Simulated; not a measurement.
**Gap series from Li(110) / 3.5 Å vacuum / Li(110)**

Aim: how fast does the conductance fall with the vacuum gap, starting from Li(110) / 3.5 Å vacuum / Li(110)?

Method: plane-wave DFT, LDA, PAW files; density and current solved under bias between two reservoirs (Landauer), atoms on ideal sites.

**1. Set-up**

The cell holds 20 atoms: 20 Li. Cell: a = 3.040 Å, b = 3.040 Å, c = 62.175 Å, α = 90.0°, β = 90.0°, γ = 109.5°. It derives from Li. Regions: left lead, 10 atoms (10 Li); right lead, 10 atoms (10 Li). Vacuum lies along c.

**2. Gap of 3.5 Å**

The density is solved on a 7×7 mesh with one point along the slab's normal, since vacuum closes the cell; the transmission takes a finer 14×14 mesh, because tunnelling weighs small parts of the zone. The current is taken at 300 K, and the energy step of 0.036 eV resolves that Fermi function; the density is filled with the wider smearing of 0.1 eV, which the coarser mesh needs. The outer part of each lead acts as a reservoir.

input.yaml

```yaml
crystal:
  lattice:
    - [1.755, -2.481944802, 0.0]
    - [1.755, 2.481944802, 0.0]
    - [0.0, 0.0, 62.1750064354]
  atoms:
    - { symbol: Li, position: [0.0, 0.0, 0.1125854327] }
    - { symbol: Li, position: [0.5, 0.5, 0.1525041226] }
    - { symbol: Li, position: [0.0, 0.0, 0.1924228125] }
    - { symbol: Li, position: [0.5, 0.5, 0.2323415024] }
    - { symbol: Li, position: [0.0, 0.0, 0.2722601923] }
    - { symbol: Li, position: [0.5, 0.5, 0.3121788822] }
    - { symbol: Li, position: [0.0, 0.0, 0.3520975721] }
    - { symbol: Li, position: [0.5, 0.5, 0.392016262] }
    - { symbol: Li, position: [0.0, 0.0, 0.4319349519] }
    - { symbol: Li, position: [0.5, 0.5, 0.4718536418] }
    - { symbol: Li, position: [0.5, 0.5, 0.5281463582] }
    - { symbol: Li, position: [0.0, 0.0, 0.5680650481] }
    - { symbol: Li, position: [0.5, 0.5, 0.607983738] }
    - { symbol: Li, position: [0.0, 0.0, 0.6479024279] }
    - { symbol: Li, position: [0.5, 0.5, 0.6878211178] }
    - { symbol: Li, position: [0.0, 0.0, 0.7277398077] }
    - { symbol: Li, position: [0.5, 0.5, 0.7676584976] }
    - { symbol: Li, position: [0.0, 0.0, 0.8075771875] }
    - { symbol: Li, position: [0.5, 0.5, 0.8474958774] }
    - { symbol: Li, position: [0.0, 0.0, 0.8874145673] }
kpoints:
  mp_grid: { grid: [7, 7, 1] }
hamiltonian:
  xc: lda
scf:
  occupations: { method: fermi_dirac, width: 0.1 }
  max_iter: 80
output:
  current_voltage:
    leads: [[4, 6], [14, 16]]
    bias: [0.25, 0.5, 1.0]
    kmesh: [14, 14]
    de: 0.036
    electrode_ends: [9, 10]
  write_potential: true
  write_density: true
  volumetric_format: npy
  elf: true
```

The run is started by

```bash
> dft run input.yaml --threads 8 --pin off --max-ram 14336MiB --backend cpu --events-out ev --progress --plain --runs-dir out
```

Output:

```text
Engine: dft, x86_64-unknown-linux-gnu
Pseudopotentials: kind: paw
Pseudopotential: Li, paw, valence charge 3, recommended cutoff 420 eV (normal), Li.paw
Functional definition: SPW92
  exchange = slater_x
  correlation = pw_c
Crystal: 20 atoms, lattice volume = 541.645 Å³
Basis set: ecut = 420 eV, 10479 PW (Γ)
Bands: 50, of which v1, the nominal top of the filled ones, is band 30 counted from 1 (29 counted from 0)
Symmetry: 8 space group operations
Space group: Cmmm (ITA 65), of the structure as read, at distance tolerance 8.2e-5 Å
k-points: 16 of 49
Non-local potential: Li, projectors of the file, l = 0: 3, l = 1: 2, l = 2: 1
PAW form: soft (Blöchl's): semilocal exchange-correlation on the pseudo side does not see the compensation charge
PAW one-centre angular grid: Li, 110 points (default); XC on 64 Gauss nodes
Initial density: superposition of atomic densities (neutral atoms: chi_scale 0, normalization atom), corrected by the library's trained network
Initial wavefunctions: pseudopotential atomic-orbital guess
Functional: x = slater, c = lda
SCF iter   1: F=—  HF=-4032.050285 eV  |F-HF|=—  |Δ(HF+E_count)|=         —  Δρ=3.95e-3  dr2=2.60e0  ethr=1.77e-3  ⟨swp⟩=12.8  Hψ=5098  notcnv=0  defer=14
preconditioner: auto → LDOS  [metal: Δε(μ)=0.030 eV  Ē_g=3.706 eV  σ=0.100 eV  W_gap=0.07  n_scr=36 (ndim 8)  ℏωp=7.1 eV  f_vac=0.158  D(μ)=9.87/eV (n_scr^D=34)  β→1.0]
SCF iter   2: F=—  HF=-4031.957513 eV  |F-HF|=—  |Δ(HF+E_count)|=   9.28e-2  Δρ=9.08e-4  dr2=5.45e-3  ethr=1.77e-3  ⟨swp⟩=2.2  Hψ=1083  notcnv=0  defer=28
SCF iter   3: F=—  HF=-4031.951877 eV  |F-HF|=—  |Δ(HF+E_count)|=   5.64e-3  Δρ=1.27e-4  dr2=1.29e-4  ethr=9.09e-6  ⟨swp⟩=2.1  Hψ=1313  notcnv=0  defer=31
SCF iter   4: F=—  HF=-4031.951840 eV  |F-HF|=—  |Δ(HF+E_count)|=   3.66e-5  Δρ=2.51e-5  dr2=8.83e-6  ethr=2.14e-7  ⟨swp⟩=2.0  Hψ=1128  notcnv=0  defer=31
SCF iter   5: F=—  HF=-4031.951855 eV  |F-HF|=—  |Δ(HF+E_count)|=   1.44e-5  Δρ=3.50e-6  dr2=1.72e-7  ethr=1.47e-8  ⟨swp⟩=1.8  Hψ=846  notcnv=0  defer=31
SCF iter   6: F=-4031.951855 eV  HF=-4031.951855 eV  |F-HF|=6.38e-10  |Δ(HF+E_count)|=   4.39e-8  Δρ=6.59e-7  dr2=7.01e-9  ethr=1.67e-10  ⟨swp⟩=16.0  Hψ=2991  notcnv=0
SCF 1 converged in 6 iterations: F = -4031.951855 eV  dr2 = 7.01e-9
  greatest PAW one-centre occupation: 1.000 electrons in one spin orbital (limit 2), on the Li atom at site 13 (counted from 0), in its partial waves of l = 0
bias +0 V, iteration  1: dr2 3.26e-3 eV, mean Fermi level -0.0360 eV
bias +0 V, iteration  2: dr2 6.46e-6 eV, mean Fermi level -0.0343 eV
bias +0 V, iteration  3: dr2 1.26e-6 eV, mean Fermi level -0.0339 eV
bias +0 V, iteration  4: dr2 1.47e-7 eV, mean Fermi level -0.0337 eV
bias +0 V, iteration  5: dr2 1.13e-8 eV, mean Fermi level -0.0336 eV
bias +0.25 V, iteration  1: dr2 1.05e1 eV, mean Fermi level -0.0375 eV
bias +0.25 V, iteration  2: dr2 1.32e-2 eV, mean Fermi level -0.0357 eV
bias +0.25 V, iteration  3: dr2 8.11e-4 eV, mean Fermi level -0.0340 eV
bias +0.25 V, iteration  4: dr2 9.06e-6 eV, mean Fermi level -0.0339 eV
bias +0.25 V, iteration  5: dr2 2.34e-7 eV, mean Fermi level -0.0338 eV
bias +0.25 V, iteration  6: dr2 2.51e-8 eV, mean Fermi level -0.0338 eV
bias +0.5 V, iteration  1: dr2 2.27e-3 eV, mean Fermi level -0.0354 eV
bias +0.5 V, iteration  2: dr2 1.02e-4 eV, mean Fermi level -0.0357 eV
bias +0.5 V, iteration  3: dr2 1.18e-6 eV, mean Fermi level -0.0357 eV
bias +0.5 V, iteration  4: dr2 4.76e-8 eV, mean Fermi level -0.0357 eV
bias +1 V, iteration  1: dr2 8.74e-2 eV, mean Fermi level -0.0432 eV
bias +1 V, iteration  2: dr2 3.99e-3 eV, mean Fermi level -0.0438 eV
bias +1 V, iteration  3: dr2 3.40e-4 eV, mean Fermi level -0.0440 eV
bias +1 V, iteration  4: dr2 4.18e-5 eV, mean Fermi level -0.0438 eV
bias +1 V, iteration  5: dr2 2.07e-5 eV, mean Fermi level -0.0438 eV
bias +1 V, iteration  6: dr2 3.53e-6 eV, mean Fermi level -0.0438 eV
bias +1 V, iteration  7: dr2 2.37e-8 eV, mean Fermi level -0.0438 eV
transmission: 190 of 1824 steps passed
transmission: 366 of 1824 steps passed
[...]
transmission: 1824 of 1824 steps passed
SCF converged after 6 iterations
Free energy (F): -4031.951855 eV
Harris-Foulkes:  -4031.951855 eV  (|F-HF|=6.38e-10)
Internal energy: -4031.629228 eV  (E = F + TS)
E sigma→0 (E₀):  -4031.790542 eV
Entropy (-TS):   -0.322627 eV (-16.131 meV/atom)
Fermi energy:    -0.033827 eV
--- Per-component energies (eV) ---
  E_band       = -1859.960371
  E_kinetic    = 417.473276
  E_local      = -15007.636114  (includes V_loc(G=0)·N_el)
  E_nonlocal   = -662.471417
  E_hartree    = 6935.336732
  E_xc         = -193.215699
  E_vxc        = -251.765631  (∫ρ·V_xc dr)
  E_paw        = -369.063538  (= ΣΔE_a)
  E_vpaw       = -226.235186  (= ΣTr[D̂ρ^β])
  E_aug_tail   = 0.000248  (compensation charges beyond the density's cutoff)
  E_ewald      = 4847.947284
  E_smearing   = -0.322627  (= −TS)
  E_closure    = -0.000000  (closes the sum)
  Σ components = -4031.951855   (vs F -4031.951855, Δ=0.00e0)
--- Band table (eV; the first three rows and the last of 16) ---
  k-point 0: bands = [... 26 lower, -2.9147, -2.8271, -2.5804, -2.4549, -2.1715, -2.0021, -1.6906, -1.4696, ... 16 higher]
  k-point 1: bands = [... 26 lower, -2.6332, -2.5471, -2.2973, -2.1735, -1.8855, -1.7181, -1.3994, -1.1804, ... 16 higher]
  k-point 2: bands = [... 26 lower, -1.7994, -1.7183, -1.4665, -1.3497, -1.0569, -0.8986, -0.5698, -0.3624, ... 16 higher]
  k-point 15: bands = [... 26 lower, 0.3544, 0.4351, 0.7444, 0.8580, 1.2216, 1.3708, 1.7835, 1.9721, ... 16 higher]
--- Current–voltage curve ---
  leads      : [4, 6] from 7.00 to 29.34 and [14, 16] from 32.84 to 55.18 Å, reservoirs outside 21.21 and 40.96
  electrodes : end at 29.34 and 32.84 Å
  density    : 90 bands, filled at a thermal energy of 1.000e-1 eV; current at 300 K
  bias (V)   current (A)   every other point   every other energy   edges, levels   drop (V)   electrons moved   misfit (meV)   iterations
        +0      0.0000e0            0.0000e0             0.0000e0        0.0000e0     +0.000            0.00e0            8.0   5
     +0.25     1.2258e-5           1.2072e-5            1.2258e-5       4.7082e-9     +0.098           2.11e-3           38.3   6
      +0.5     2.3999e-5           2.3917e-5            2.4001e-5       3.0180e-9     +0.200           4.17e-3           72.5   4
        +1     4.5097e-5           4.5950e-5            4.5103e-5       7.9509e-9     +0.418           7.10e-3          158.2   7
  At 0 V the conductance is 4.9665e-5 S, 5.7010e14 S/m².
```

Run time: 2.1 min. Hardware: 8 threads of Intel Xeon Platinum 8488C (Sapphire Rapids), shared host; peak memory 3 GiB.

Numbers from this step:

* free energy: -4031.9519 eV
* energy at zero smearing: -4031.7905 eV
* Fermi energy: -0.03383 eV
* conductance at 0 V: 5.70e14 S/m²
* conductance at 0 V per cell: 0.6410 G₀
* current at 0.25 V: 1.23e-5 A
* voltage drop at 0.25 V: 0.09753 V
* current at 0.5 V: 2.40e-5 A
* voltage drop at 0.5 V: 0.1995 V
* current at 1 V: 4.51e-5 A
* voltage drop at 1 V: 0.4179 V
* cell area: 8.712 Å²
* I/V at the lowest positive bias, per cell: 0.6328 G₀

Cell area 8.712 Å². The current through one cell, I by bias:

```csv
bias (V),"current through one cell, I (μA)"
0.000,0
0.250,12.3
0.500,24.0
1.000,45.1
```

Curves for up to five of the biases; the window between the two Fermi levels is ±V/2. The transmission per spin, zone mean by energy, zero at the mean Fermi level; read off at these points:

```csv
energy (eV),0 V,0.25 V,0.5 V,1 V
-0.792,-,-,-,0.416
-0.720,-,-,-,0.428
-0.648,-,-,-,0.470
-0.612,-,-,-,0.480
-0.540,-,-,0.498,0.490
-0.468,-,-,0.514,0.507
-0.396,-,0.527,0.526,0.508
-0.360,-,0.539,0.535,0.500
-0.288,0.555,0.555,0.548,0.544
-0.216,0.581,0.577,0.565,0.548
-0.144,0.601,0.600,0.582,0.552
-0.108,0.611,0.610,0.602,0.571
-0.036,0.627,0.622,0.606,0.604
0.000,0.648,0.632,0.622,0.613
0.036,0.654,0.650,0.634,0.621
0.108,0.663,0.663,0.649,0.629
0.144,0.670,0.667,0.658,0.625
0.216,0.674,0.663,0.663,0.610
0.252,0.676,0.671,0.660,0.631
0.288,0.655,0.670,0.659,0.636
0.360,-,0.666,0.649,0.631
0.396,-,0.656,0.651,0.626
0.468,-,-,0.648,0.604
0.540,-,-,0.629,0.590
0.612,-,-,-,0.586
0.648,-,-,-,0.586
0.720,-,-,-,0.562
0.792,-,-,-,0.540
```

Open channels of the leads at 0 V, zone mean against energy, zero at the Fermi level:

| energy (eV) | channels left | channels right |
| --- | --- | --- |
| -0.288 | 0.770 | 0.770 |
| -0.252 | 0.801 | 0.801 |
| -0.216 | 0.821 | 0.821 |
| -0.180 | 0.821 | 0.821 |
| -0.144 | 0.821 | 0.821 |
| -0.108 | 0.821 | 0.821 |
| -0.072 | 0.821 | 0.821 |
| -0.036 | 0.862 | 0.862 |
| 0.000 | 0.883 | 0.883 |
| 0.036 | 0.883 | 0.883 |
| 0.072 | 0.883 | 0.883 |
| 0.108 | 0.883 | 0.883 |
| 0.144 | 0.883 | 0.883 |
| 0.180 | 0.903 | 0.903 |
| 0.216 | 0.903 | 0.903 |
| 0.252 | 0.883 | 0.883 |
| 0.288 | 0.862 | 0.862 |

The Hartree potential energy less that at 0 V, planar mean by z:

```
z (Å)  0.25 V (eV)  0.5 V (eV)  1 V (eV)
  0.0       2.7e-4     0.00118   0.00226
  2.5       0.0622       0.126     0.255
  5.0        0.117       0.235     0.474
  7.5        0.125       0.248     0.493
 10.0        0.120       0.239     0.478
 12.5        0.104       0.211     0.426
 15.0       0.0798       0.162     0.336
 17.5       0.0649       0.129     0.263
 20.0       0.0519       0.106     0.222
 22.5       0.0497       0.100     0.208
 25.0       0.0568       0.112     0.221
 27.5       0.0493      0.0995     0.195
 30.0       0.0433      0.0883     0.165
 32.5      -0.0548      -0.107    -0.185
 35.0      -0.0522     -0.0990    -0.156
 37.5      -0.0628      -0.130    -0.258
 40.0      -0.0528      -0.111    -0.232
 42.5      -0.0542      -0.108    -0.220
 45.0      -0.0690      -0.141    -0.301
 47.5      -0.0858      -0.176    -0.373
 50.0       -0.109      -0.220    -0.451
 52.5       -0.121      -0.242    -0.491
 55.0       -0.125      -0.250    -0.506
 57.5       -0.111      -0.224    -0.452
 60.0      -0.0536      -0.107    -0.218
```

Valence density in the ca plane at fractional y = 0.000, with atoms of Li within 0.2 Å of it. It is the smooth field of the valence electrons, not physical close to the nuclei.

Ten steps, logarithmic in the rise over the least value, from '0' (0.0 e/Å³) to '9' (7.4 e/Å³), each cell a mean:
```
11587211111111127861111111111488400000000000
11132111111111112311111111111122100000000000
11111111111111111111111111111111000000000000
11111111111111111111111111111111000000000000
11111111111111111111111111111111000000000000
11111111111111111111111111111111000000000000
11365111111111114641111111111256200000000000
11799311111111128972111111111599500000000000
```
Columns run along c (16.0 Å, from fractional 0.71 to 0.97 of the cell), rows up along a (3.0 Å). Atoms in or near the plane, at fractional coordinates: Li at (0.73, 0.00), Li at (0.81, 0.00), Li at (0.89, 0.00).

Electrostatic potential energy in the ca plane at fractional y = 0.000, with atoms of Li within 0.2 Å of it. With pseudopotentials it is smooth inside the atoms' cores, unlike the true potential.

Values in eV, 5 rows by 16 columns, each cell a mean:
```
 -4 -19   0   2   2  -5 -19   0   2   2  -6 -19   0   3   3   3
  1  -1   2   2   2   1  -1   2   2   2   1  -2   1   3   3   3
  2   1   2   2   2   2   1   3   2   2   2   1   2   3   3   3
  0  -5   1   2   2   0  -5   2   2   2   0  -5   1   3   3   3
 -6 -24  -1   3   2  -7 -23   0   3   2  -8 -23  -1   3   3   3
```
Columns run along c (16.0 Å, from fractional 0.71 to 0.97 of the cell; values clipped at the 3rd and 97th percentile), rows up along a (3.0 Å). Atoms in or near the plane, at fractional coordinates: Li at (0.73, 0.00), Li at (0.81, 0.00), Li at (0.89, 0.00).

ELF in the ca plane at fractional y = 0.000, with atoms of Li within 0.2 Å of it. It is the smooth field of the valence electrons, not physical close to the nuclei.

Ten even steps from '0' (0.02 × 1e-1) to '9' (9.88 × 1e-1), each cell a mean:
```
30498115666665107950256655540289400111000000
41010035665665300101466555552011002221000000
64211356655566531124666555565321244321000000
66545566655566665456666555566766665431100000
65433566655566653345666555566654555431100000
52000146655566410002566555554100023321000000
30154015666665203620366655541045101211000000
20699214666665118970256665530399600111000000
```
Columns run along c (16.0 Å, from fractional 0.71 to 0.97 of the cell), rows up along a (3.0 Å). Atoms in or near the plane, at fractional coordinates: Li at (0.73, 0.00), Li at (0.81, 0.00), Li at (0.89, 0.00).

I/V at 0.25 V is 0.6328 G0 per cell.

By hand: at 1 V the transmission averages 0.583 per spin between −V/2 and V/2, so I ≈ G0 T V = 7.748×10⁻⁵ S × 0.583 × 1 V = 4.5e-5 A, against 4.5e-5 A from the program's sum.

**3. The sweep at 4.5 Å, gap 4.5 A, plane to plane**

The electrodes are moved to 4.5 Å; the physical settings stay.

The cell differs from the one that the last finished run ended in (c 62.175 → 63.175 Å).

input.yaml

```yaml
crystal:
  lattice:
    - [1.755, -2.481944802, 0.0]
    - [1.755, 2.481944802, 0.0]
    - [0.0, 0.0, 63.1750064354]
  atoms:
    - { symbol: Li, position: [0.0, 0.0, 0.1108033128] }
    - { symbol: Li, position: [0.5, 0.5, 0.150090128] }
    - { symbol: Li, position: [0.0, 0.0, 0.1893769432] }
    - { symbol: Li, position: [0.5, 0.5, 0.2286637584] }
    - { symbol: Li, position: [0.0, 0.0, 0.2679505735] }
    - { symbol: Li, position: [0.5, 0.5, 0.3072373887] }
    - { symbol: Li, position: [0.0, 0.0, 0.3465242039] }
    - { symbol: Li, position: [0.5, 0.5, 0.3858110191] }
    - { symbol: Li, position: [0.0, 0.0, 0.4250978343] }
    - { symbol: Li, position: [0.5, 0.5, 0.4643846495] }
    - { symbol: Li, position: [0.5, 0.5, 0.5356153505] }
    - { symbol: Li, position: [0.0, 0.0, 0.5749021657] }
    - { symbol: Li, position: [0.5, 0.5, 0.6141889809] }
    - { symbol: Li, position: [0.0, 0.0, 0.6534757961] }
    - { symbol: Li, position: [0.5, 0.5, 0.6927626113] }
    - { symbol: Li, position: [0.0, 0.0, 0.7320494265] }
    - { symbol: Li, position: [0.5, 0.5, 0.7713362416] }
    - { symbol: Li, position: [0.0, 0.0, 0.8106230568] }
    - { symbol: Li, position: [0.5, 0.5, 0.849909872] }
    - { symbol: Li, position: [0.0, 0.0, 0.8891966872] }
kpoints:
  mp_grid: { grid: [7, 7, 1] }
hamiltonian:
  xc: lda
scf:
  occupations: { method: fermi_dirac, width: 0.1 }
  max_iter: 80
output:
  current_voltage:
    leads: [[4, 6], [14, 16]]
    bias: [0.25, 0.5, 1.0]
    kmesh: [14, 14]
    de: 0.036
    electrode_ends: [9, 10]
  write_potential: true
  write_density: true
  volumetric_format: npy
```

Output:

```text
[...]
Crystal: 20 atoms, lattice volume = 550.357 Å³
Basis set: ecut = 420 eV, 10659 PW (Γ)
Bands: 50, of which v1, the nominal top of the filled ones, is band 30 counted from 1 (29 counted from 0)
Symmetry: 8 space group operations
[...]
k-points: 16 of 49
[...]
density    : 90 bands, filled at a thermal energy of 1.000e-1 eV; current at 300 K
[...]
+0.25     6.4485e-6           6.4288e-6            6.4490e-6      2.0132e-10     +0.179           3.18e-3           19.1   6
      +0.5     1.2450e-5           1.2548e-5            1.2453e-5      5.7806e-10     +0.363           6.06e-3           31.2   4
        +1     2.1977e-5           2.1954e-5            2.1978e-5      7.1472e-10     +0.751           1.02e-2           61.7   6
  At 0 V the conductance is 2.6045e-5 S, 2.9897e14 S/m².
[key lines of the parts left out:]
SCF converged after 6 iterations
Free energy (F): -4031.768183 eV
Fermi energy:    -0.073163 eV
```

Run time: 2.1 min. Hardware: 8 threads; peak memory 2.9 GiB.

This step gave:

- free energy: -4031.7682 eV
- energy at zero smearing: -4031.6050 eV
- Fermi energy: -0.07316 eV
- conductance at 0 V: 2.99e14 S/m²
- conductance at 0 V per cell: 0.3361 G₀
- current at 0.25 V: 6.45e-6 A
- voltage drop at 0.25 V: 0.1786 V
- current at 0.5 V: 1.25e-5 A
- voltage drop at 0.5 V: 0.3629 V
- current at 1 V: 2.20e-5 A
- voltage drop at 1 V: 0.7514 V
- I/V at the lowest positive bias, per cell: 0.3329 G₀

Cell area 8.712 Å². The current through one cell, I by bias:

| bias (V) | current through one cell, I (μA) |
| --- | --- |
| 0.000 | 0 |
| 0.250 | 6.45 |
| 0.500 | 12.5 |
| 1.000 | 22.0 |

I/V at 0.25 V is 0.3329 G0 per cell, against 0.6328 at 3.5 Å.

[end of part 1 of 2]

[Logs are printed without paths, hosts, clocks, repeated set-up lines and the standing remarks that a program may print on its own settings, such as how far it seeks lower states.]

[Hosts, paths, dates, database ids (printed as entryN), source tags and the programs' standing remarks are cut or masked in the printed files.]
